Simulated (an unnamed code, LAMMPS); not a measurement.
# A ladder of settings on amorphous Si (76 atoms), part 3 of 3

One fixed geometry of amorphous Si (76 atoms) is solved on a ladder of settings. A setting counts as converged where the r.m.s. difference of forces stays under 1 % of the r.m.s. force.

unnamed code; Kohn-Sham DFT, PBE, PAW (set soft_2), plane waves.

The cell: 76 Si. The quench rate of 10 K/ps is many orders above laboratory rates. The starting topology of bonds comes from the classical model. Only the Γ point is sampled in the main run, in a cell whose shortest periodic width is 12 Å.

So far. Step 9 (K-mesh 2×2×2): Forces differ from the reference by 138 meV/Å r.m.s., 23 % of their size, far over a tolerance of 1 %; the energy by -4.1 meV/atom and the pressure by -0.11 GPa. It took 51 s and 9 cycles; the reference's time can't be set against it, since the two runs asked for unlike analyses. This is the tighter run, so the reference isn't converged in this setting (nor is this run shown to be).

**11. Accuracy high**

The program's preset is set to high. The cutoff stays at 420 eV, so this doesn't test the plane-wave basis.

The input, input.yaml:

```yaml
crystal:
  lattice:
    - [11.5206, 0.0, 0.0]
    - [0.0, 11.5206, 0.0]
    - [0.0, 0.0, 11.5206]
  atoms:
    [... the 76 atom lines of step 3 ...]
kpoints:
  mp_grid: { grid: [1, 1, 1] }
hamiltonian:
  xc: pbe
scf:
  occupations: { method: gaussian, width: 0.025 }
output:
  forces: true
  stress: true
  populations: intrinsic
  dos:
    method: { smearing: { sigma: 0.08 } }
    de: 0.1
    projected: { site_lists: { Si: [Si] } }
  eigenvalues: true
accuracy: high
```

Command:

```
dft run input.yaml --threads 4 --pin off --max-ram 8192MiB --backend cpu --events-out ev --progress --plain --runs-dir out
```

Numbers of over 12 decimals in the logs are rounded to 6 here.

The log of the run:

```text
[...]
Crystal: 76 atoms, lattice volume = 1529.063 Å³
Basis set: ecut = 420 eV, 29855 PW (Γ), exchange–correlation on 180×180×180 points (8 copies of the dense FFT grid, shifted against one another)
Bands: 228, of which v1, the nominal top of the filled ones, is band 152 counted from 1 (151 counted from 0)
Symmetry: 1 space group operations
[...]
k-points: 1
[...]
SCF iter   1: F=—  HF=-48295.515158 eV  |F-HF|=—  |Δ(HF+E_count)|=         —  Δρ=4.29e-3  dr2=8.49e-1  ethr=1.77e-3  ⟨swp⟩=6.0  Hψ=1064  notcnv=0  defer=32
[...]
SCF iter  10: F=—  HF=-48295.390699 eV  |F-HF|=—  |Δ(HF+E_count)|=   2.35e-8  Δρ=3.10e-7  dr2=7.69e-9  ethr=1.44e-11  ⟨swp⟩=3.0  Hψ=311  notcnv=0
SCF iter  11: F=-48295.390699 eV  HF=-48295.390699 eV  |F-HF|=7.28e-11  |Δ(HF+E_count)|=   2.10e-9  Δρ=1.11e-7  dr2=7.20e-10  ethr=1.00e-12  ⟨swp⟩=3.0  Hψ=773  notcnv=0
SCF 1 converged in 11 iterations: F = -48295.390699 eV  dr2 = 7.20e-10
[...]
SCF converged after 11 iterations
Free energy (F): -48295.390699 eV
[...]
Internal energy: -48295.390035 eV  (E = F + TS)
E sigma→0 (E₀):  -48295.390367 eV
Entropy (-TS):   -0.000665 eV (-0.009 meV/atom)
Fermi energy:    6.415986 eV
[...]
Σ components = -48295.390699   (vs F -48295.390699, Δ=0.00e0)
--- Forces (eV/Å), atoms counted from 1 ---
  atom   1  Si     0.45102869     0.00300251    -0.56210011
  atom   2  Si     0.29691771     0.70866555     0.65953865
  atom   3  Si    -0.01343324    -0.18785713    -0.73268549
  atom   4  Si    -0.03513955    -0.82002663    -0.68588410
[...]
atom  76  Si    -0.27641238     0.08607876    -0.49302807
  max |Σ_I F_I| component: 3.53e-6 eV/Å
--- Stress (GPa, compression-positive) ---
        0.081814      -0.740802       0.643230
       -0.740802      -0.850493       1.124100
        0.643230       1.124100       0.134824
  P = ⅓ Tr σ = -0.2113 GPa (-2.113 kbar)
--- Band table (eV) ---
[...]
--- intrinsic populations: 76 sites ---
  site symbol       q [e]
     0     Si      3.9892
     1     Si      4.0052
     2     Si      3.9671
[...]
75     Si      4.0430
  spilling = -0.000000 (of n_electrons = 304.000000)
```

It took 6.9 s on 4 threads of Intel Xeon 6975P-C (Granite Rapids), shared host; peak memory 1.6 GiB.

Forces differ from the reference by 0.011 meV/Å r.m.s., 0.0018 % of their size, well within a tolerance of 1 %.

**12. Cost against change**

Differences are against the plane-wave reference (Kohn-Sham DFT, PBE, PAW (set soft_2), plane waves), whose r.m.s. force component is 0.603 eV/Å. Energies are set beside the reference only for runs with its functional, potentials and electron count. The program adds a Pulay correction for the finite basis to its stress, so pressure follows the cutoff otherwise than in a code without one. Times are for 4 threads of Intel Xeon 6975P-C (Granite Rapids), shared host. The reference's time includes ELF and grids, which some other runs skip.

| run | Δ force, r.m.s. (meV/Å) | share of r.m.s. force (%) | Δ energy (meV/atom) | Δ pressure (GPa) | Δ gap (eV) | cycles | time | host memory (GiB) |
| --- | --- | --- | --- | --- | --- | --- | --- | --- |
| reference | - | - | - | - | - | 9 | 6.2 s | 1.4 |
| functional r2SCAN (500 eV) | 75.1 | 12.5 | - | -1.12 | 0.0049 | 11 | 22 s | 3.9 |
| cutoff 350 eV | 1.32 | 0.220 | 3.70 | 0.0301 | 0 | 9 | 4.6 s | 1.1 |
| dispersion D3(BJ) ‡ | 35.3 | 5.85 | - | -2.15 | 0 | 9 | 5.8 s | 1.4 |
| support functions low | 0.266 | 0.0441 | -0.269 | 0.0068 | -1.0e-4 | 10 | 29 s | 1.7 |
| functional revPBE | 11.8 | 1.96 | - | 1.02 | 0.0025 | 9 | 5.8 s | 1.4 |
| k-mesh 2×2×2 | 138 | 22.9 | -4.05 | -0.112 | - | 9 | 51 s | 6.4 |
| cutoff 500 eV | 0.074 | 0.0123 | -0.160 | -4.0e-4 | 0 | 9 | 7.7 s | 1.8 |
| accuracy high | 0.011 | 0.0018 | 0 | 0 | 0 | 11 | 6.9 s | 1.6 |

‡ The program warns that the dispersion model switches parameters near this geometry, so part of these differences may be an artefact.

**13. The reference in detail**

The comparisons rest on this run, so its electronic structure is set out here.

Neighbours are counted within 2.83 Å (Si-Si).

Length of the force by element and coordination:

| element | coordination | atoms | mean length of the force (eV/Å) | spread | least | most |
| --- | --- | --- | --- | --- | --- | --- |
| Si | all | 76 | 0.960 | 0.412 | 0.252 | 2.28 |
| Si | 3 | 1 | 1.18 | 0 | 1.18 | 1.18 |
| Si | 4 | 58 | 0.962 | 0.427 | 0.252 | 2.28 |
| Si | 5 | 17 | 0.940 | 0.368 | 0.303 | 1.73 |

The mean of these charges, 0.050 e, is only the charge that the projection spills.

Löwdin charges by element and coordination (they lack the spilled electrons, 0.050 e an atom on average):

| element | coordination | atoms | mean charge (e) | spread | least | most |
| --- | --- | --- | --- | --- | --- | --- |
| Si | all | 76 | 0.0495 | 0.0298 | -0.0333 | 0.126 |
| Si | 3 | 1 | 0.0562 | 0 | 0.0562 | 0.0562 |
| Si | 4 | 58 | 0.0518 | 0.0281 | -0.0164 | 0.126 |
| Si | 5 | 17 | 0.0414 | 0.0348 | -0.0333 | 0.110 |

Density of states as counts of states in windows of 0.5 eV (from the Fermi level), total and the larger projections:

| from (eV) | to (eV) | total | Si p | Si s |
| --- | --- | --- | --- | --- |
| -10 | -9.5 | 10.7 | 3.6 | 7.1 |
| -9.5 | -9 | 7.0 | 2.5 | 4.4 |
| -9 | -8.5 | 8.6 | 3.2 | 5.4 |
| -8.5 | -8 | 12.3 | 4.6 | 7.7 |
| -8 | -7.5 | 13.5 | 5.7 | 7.8 |
| -7.5 | -7 | 11.2 | 5.2 | 5.9 |
| -7 | -6.5 | 11.5 | 6.2 | 5.2 |
| -6.5 | -6 | 9.2 | 5.5 | 3.7 |
| -6 | -5.5 | 8.9 | 5.7 | 3.1 |
| -5.5 | -5 | 9.8 | 7.0 | 2.7 |
| -5 | -4.5 | 14.4 | 11.6 | 2.6 |
| -4.5 | -4 | 12.2 | 10.5 | 1.6 |
| -4 | -3.5 | 15.4 | 12.9 | 2.3 |
| -3.5 | -3 | 20.8 | 18.2 | 2.3 |
| -3 | -2.5 | 23.2 | 20.9 | 2.0 |
| -2.5 | -2 | 20.5 | 18.6 | 1.6 |
| -2 | -1.5 | 22.4 | 20.4 | 1.6 |
| -1.5 | -1 | 16.0 | 14.3 | 1.3 |
| -1 | -0.5 | 10.7 | 9.1 | 1.2 |
| -0.5 | 0 | 10.4 | 8.0 | 1.9 |
| 0 | 0.5 | 11.2 | 8.0 | 2.4 |
| 0.5 | 1 | 13.3 | 8.9 | 3.1 |
| 1 | 1.5 | 18.8 | 12.1 | 4.3 |
| 1.5 | 2 | 18.7 | 12.4 | 3.7 |
| 2 | 2.5 | 22.1 | 14.7 | 3.7 |
| 2.5 | 3 | 23.2 | 14.6 | 4.0 |

Between -13 and -10 eV lie 36 more states.

The levels nearest the highest filled one (over half full), pooled over k-points and spins:

| level less the highest filled one (eV) | occupation |
| --- | --- |
| -0.517 | 2 |
| -0.397 | 2 |
| -0.274 | 2 |
| -0.149 | 2 |
| -0.0872 | 2 |
| 0 | 1.99 |
| 0.0968 | 0.006 |
| 0.138 | 0 |
| 0.2 | 0 |
| 0.325 | 0 |
| 0.439 | 0 |
| 0.544 | 0 |

Valence density in the ab plane at fractional z = 0.571, with atoms of Si within 0.2 Å of it. It is the smooth field of the valence electrons, not physical close to the nuclei.

Values in e/Å³, 13 rows by 16 columns, each cell a mean:
```
0.03 0.04 0.09 0.13 0.09 0.05 0.08 0.23 0.32 0.20 0.09 0.05 0.04 0.03 0.02 0.03
0.09 0.10 0.20 0.29 0.25 0.09 0.04 0.09 0.19 0.28 0.33 0.23 0.10 0.04 0.03 0.06
0.29 0.36 0.40 0.20 0.30 0.14 0.04 0.06 0.13 0.30 0.43 0.33 0.15 0.05 0.09 0.25
0.21 0.39 0.29 0.26 0.25 0.13 0.06 0.04 0.05 0.10 0.23 0.34 0.23 0.13 0.18 0.32
0.42 0.44 0.25 0.17 0.23 0.24 0.12 0.04 0.03 0.07 0.20 0.34 0.43 0.39 0.24 0.26
0.28 0.24 0.30 0.31 0.29 0.30 0.16 0.08 0.13 0.24 0.42 0.43 0.38 0.31 0.15 0.12
0.23 0.30 0.28 0.19 0.16 0.18 0.15 0.16 0.32 0.21 0.33 0.30 0.12 0.08 0.07 0.10
0.12 0.12 0.09 0.09 0.14 0.17 0.13 0.12 0.21 0.33 0.49 0.29 0.13 0.15 0.22 0.19
0.11 0.04 0.05 0.11 0.26 0.27 0.12 0.04 0.05 0.20 0.42 0.32 0.44 0.41 0.21 0.30
0.18 0.10 0.11 0.17 0.22 0.15 0.06 0.02 0.04 0.16 0.37 0.29 0.40 0.37 0.32 0.38
0.33 0.33 0.35 0.27 0.30 0.12 0.04 0.05 0.08 0.15 0.25 0.19 0.09 0.09 0.22 0.39
0.39 0.36 0.36 0.24 0.35 0.16 0.13 0.22 0.28 0.23 0.11 0.04 0.02 0.02 0.10 0.31
0.15 0.11 0.16 0.23 0.17 0.10 0.19 0.30 0.23 0.25 0.07 0.02 0.01 0.02 0.05 0.12
```
Columns run along a (11.5 Å), rows up along b (11.5 Å). Atoms in or near the plane, at fractional coordinates: Si at (0.89, 0.31), Si at (0.70, 0.30), Si at (0.22, 0.81), Si at (0.02, 0.74), Si at (0.61, 0.48), Si at (0.10, 0.55), Si at (0.21, 0.14).

Electrostatic potential energy in the ab plane at fractional z = 0.571, with atoms of Si within 0.2 Å of it. With pseudopotentials it is smooth inside the atoms' cores, unlike the true potential.

Values in eV, 13 rows by 16 columns, each cell a mean:
```
 10  10   9   8   9  10   8   0  -5   5   9  10  10  10  10  10
  8   8   2 -15  -4   8  10   9   6   5   1   1   8  10  10   9
-21  -3 -10 -45 -25   6  10   9   7   4 -13 -12   5   9   8  -5
-45 -14   4  -4   1   8   9  10  10   8   4   3   6   8   6 -20
 -3  -3   2   7   6   5   8  10  10   9   5 -17 -18   2   5   3
 -5 -41 -30   3   2   1   7   9   7  -1  -1 -13 -13   4   7   8
  2 -20 -13   6   7   6   7   7  -4 -42 -33   2   7   9   9   9
  8   8   8   9   7   7   8   8   3 -18 -13   4   8   5   1   6
  8  10  10   9   5   5   8  10   9   5 -17 -31  -4 -19 -42 -13
  6   8   8   6   7   8  10  10  10   6 -19 -33  -4  -9 -26  -5
-16   1  -7 -29  -7   8  10   9   9   8   5   5   8   8   6  -5
-17   1 -13 -39 -13   7   8  -2  -8   5   8   9  10  10   8  -5
  7   8   6   3   7   9   5 -28 -42  -4   9  10  10  10  10   8
```
Columns run along a (11.5 Å; values clipped at the 3rd and 97th percentile), rows up along b (11.5 Å). Atoms in or near the plane, at fractional coordinates: Si at (0.89, 0.31), Si at (0.70, 0.30), Si at (0.22, 0.81), Si at (0.02, 0.74), Si at (0.61, 0.48), Si at (0.10, 0.55), Si at (0.21, 0.14).

Löwdin charges run from -0.03 to +0.13 e, about a mean that is the spilled charge alone. Within 0.4 eV of the Fermi level the largest share is Si p (79 % of the projected weight).

**14. Local order**

Bonds and neighbours are counted at the geometry of the runs.

Density 2.32 g/cm³, 20.12 Å³ an atom.

Pair distribution function in bins of 0.2 Å:

| r (Å) | total |
| --- | --- |
| 2.20 | 0.66 |
| 2.40 | 3.96 |
| 2.60 | 1.16 |
| 2.80 | 0.00 |
| 3.00 | 0.21 |
| 3.20 | 0.45 |
| 3.40 | 0.69 |
| 3.60 | 1.25 |
| 3.80 | 1.69 |
| 4.00 | 1.83 |
| 4.20 | 1.28 |
| 4.40 | 0.95 |
| 4.60 | 0.86 |
| 4.80 | 0.76 |
| 5.00 | 0.71 |
| 5.20 | 0.73 |
| 5.40 | 0.95 |
| 5.60 | 0.97 |

Bonds by pair of elements; cutoffs follow the first minimum of g(r), held within bounds set by covalent radii, and pairs that aren't listed don't count as bonded:

| pair A-B | cutoff (Å) | bonds | mean length (Å) | spread (Å) | shortest (Å) | B about A | A about B |
| --- | --- | --- | --- | --- | --- | --- | --- |
| Si-Si | 2.83 | 160 | 2.42 | 0.096 | 2.22 | 4.21 | 4.21 |

How many atoms have how many bonded neighbours:

| element | mean | 3 | 4 | 5 |
| --- | --- | --- | --- | --- |
| Si | 4.21 | 1 | 58 | 17 |

Rings of the network by King's shortest-path rule, up to 12 atoms, one path for each pair of neighbours; H, halogens, alkali and alkaline-earth atoms are left out, and the last column divides by all other atoms, bonded or not:

| ring size (atoms) | rings | per network atom |
| --- | --- | --- |
| 3 | 2 | 0.026 |
| 4 | 10 | 0.132 |
| 5 | 49 | 0.645 |
| 6 | 70 | 0.921 |
| 7 | 34 | 0.447 |
| 8 | 5 | 0.066 |

The first maximum of g(r) stands at about 2.4 Å. Counting bonds as in the table, 76 % of Si atoms have 4 bonded neighbours. Rings of 6 atoms are the most common (41 % of those counted); sizes run from 3 to 8.

A closer look about Si67, whose charge lies farthest from its element's mean: 10 atoms, nearest first, numbered in the order of the input, with positions taken from that point.

| atom | x | y | z | distance (Å) | bonds | Löwdin charge (e) | Fx | Fy | Fz (eV/Å) |
| --- | --- | --- | --- | --- | --- | --- | --- | --- | --- |
| Si67 | 0.00 | 0.00 | 0.00 | 0.00 | 5 | -0.03 | -0.50 | 0.74 | 0.21 |
| Si69 | 1.39 | 1.21 | 1.48 | 2.37 | 4 | 0.11 | 0.43 | -0.17 | -0.26 |
| Si38 | 1.54 | -1.77 | -0.34 | 2.37 | 4 | 0.13 | 0.86 | -0.10 | -0.07 |
| Si45 | 0.76 | 0.34 | -2.29 | 2.44 | 4 | 0.08 | 0.46 | -0.33 | -0.21 |
| Si5 | -1.06 | -1.50 | 1.61 | 2.44 | 4 | 0.06 | 1.25 | -0.53 | -0.18 |
| Si11 | -1.32 | 2.09 | 0.42 | 2.50 | 5 | 0.11 | 1.06 | -0.68 | -1.19 |
| Si9 | 2.55 | 1.74 | -1.58 | 3.47 | 4 | 0.04 | 0.78 | -0.60 | 0.13 |
| Si73 | 0.31 | -3.45 | 1.02 | 3.61 | 5 | 0.02 | -0.46 | 0.84 | 0.59 |
| Si39 | 1.56 | -2.02 | -2.76 | 3.76 | 5 | 0.03 | -0.06 | 0.44 | 0.05 |
| Si76 | -2.76 | 2.11 | -1.47 | 3.77 | 4 | 0.01 | -0.28 | 0.09 | -0.49 |

The column of bonds counts only the pairs Si-Si within 2.83 Å; other neighbours, such as metal atoms beside each other in a compound, aren't counted, and periodic images can show an atom twice.

**15. Summary of results**

```
free energy per atom                             : -635.4657 eV/atom
pressure                                         : -0.2113 GPa
r.m.s. force component                           : 0.6032 eV/Å
spacing of highest filled and lowest empty level : 0.0968 eV
wall time of the 9 DFT runs                      : 2.3 min
```

What this shows: Tightening the reference moves its forces by 0.012 % with a cutoff of 500 eV, 23 % with the k-mesh 2×2×2 and 0.0018 % with the preset high at the same cutoff, so it isn't converged in k-sampling. Of the other numerical variants, support functions low (0.044 %) and cutoff 350 eV (0.22 %) stay within 1 % of the reference. Dispersion D3(BJ) (5.9 %) is in doubt, since the dispersion model switches parameters near this geometry. Among the changes of functional, dispersion, potentials or spin set against this reference that can be judged, functional r2SCAN (500 eV) moves the forces most, by 75 meV/Å r.m.s. (12 %). Left aside here: dispersion D3(BJ) (35 meV/Å). At 76 atoms the run with support functions low takes roughly 4.6 times the time of plane waves (whose run also made extra analyses, so the like-for-like ratio is larger), in 10 SCF cycles against 9. Differences between support functions and plane waves include what basis error the plane-wave run still has.

The highest filled and lowest empty levels lie only 0.097 eV apart (at Γ alone), which on so few k-points needn't be a gap. Counting bonds as in the table, 76 % of Si atoms have 4 bonded neighbours.

Caveats: The force components of 0.60 eV/Å r.m.s. come partly from thermal motion and partly from the difference between the classical potential and DFT. The pressure of a single frame lacks the kinetic term.

Calculation beside experiment:

| quantity | measured | this cell | difference | method of the measurement |
| --- | --- | --- | --- | --- |
| number of Si about Si | 3.9 | 4.21 | +8.0 % | X-ray diffraction |

The cell differs from the measured neighbour counts by up to 8.0 %. The network comes from the model that made the cell; DFT did not move the atoms, so distances and counts test that model. Our coordination numbers hang on a cutoff, and experiments count neighbours in their own ways.

[Logs are printed without paths, hosts, clocks, repeated set-up lines and the standing remarks that a program may print on its own settings, such as how far it seeks lower states.]

[Hosts, paths, dates, database ids (printed as entryN), source tags and the programs' standing remarks are cut or masked in the printed files.]
